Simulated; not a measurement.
Computed results, one entry a study.

## ZnFe2As2: relaxing a made-up structure

Symmetry: I4/mmm, No. 139, tetragonal system. The conventional cell has a = 3.966 Å, b = 3.966 Å, c = 9.179 Å, α = 90.00°, β = 90.00°, γ = 90.00°. As has 4 Fe at 2.27 Å and 1 As at 2.39 Å and 4 Zn at 3.05 Å nearest. Zn has 8 Fe at 3.03 Å and 8 As at 3.05 Å nearest. Fe has 4 As at 2.27 Å and 4 Fe at 2.80 Å and 4 Zn at 3.03 Å nearest. Farther neighbours are not listed.

```
method               : DFT, PBEsol, plane-wave PAW, files of the set soft_1, scalar-relativistic, ferromagnetic start, cell and ions relaxed at zero pressure; PAW set soft_1
program              : unnamed code
settings             : cutoff 420 eV, 11×11×11 k-mesh, Fermi-Dirac occupations, smearing width 0.05 eV, collinear spin, PAW set soft 1, starting moments 0 0 0 3 3 μB
cost                 : 1 run, 3.2 min in all on 4 threads of Arm Neoverse V2, shared host (the runs of this entry)
notes                : The program’s warnings: seeded moment not kept.
space group, relaxed : I4/mmm
conventional cell    : a = 3.966, b = 3.966, c = 9.179 Å; α = 90.0°, β = 90.0°, γ = 90.0°
volume per atom      : 14.44 Å³ (guess 13.08)
total moment         : 0.00 μB in the cell of 5 atoms
```

ZnFe2As2 relaxes to I4/mmm with a = 3.966, b = 3.966 and c = 9.179 Å. The guessed volume was 9 % too small.

[Logs are printed without paths, hosts, clocks, repeated set-up lines and the standing remarks that a program may print on its own settings, such as how far it seeks lower states.]

[Hosts, paths, dates, database ids (printed as entryN), source tags and the programs' standing remarks are cut or masked in the printed files.]
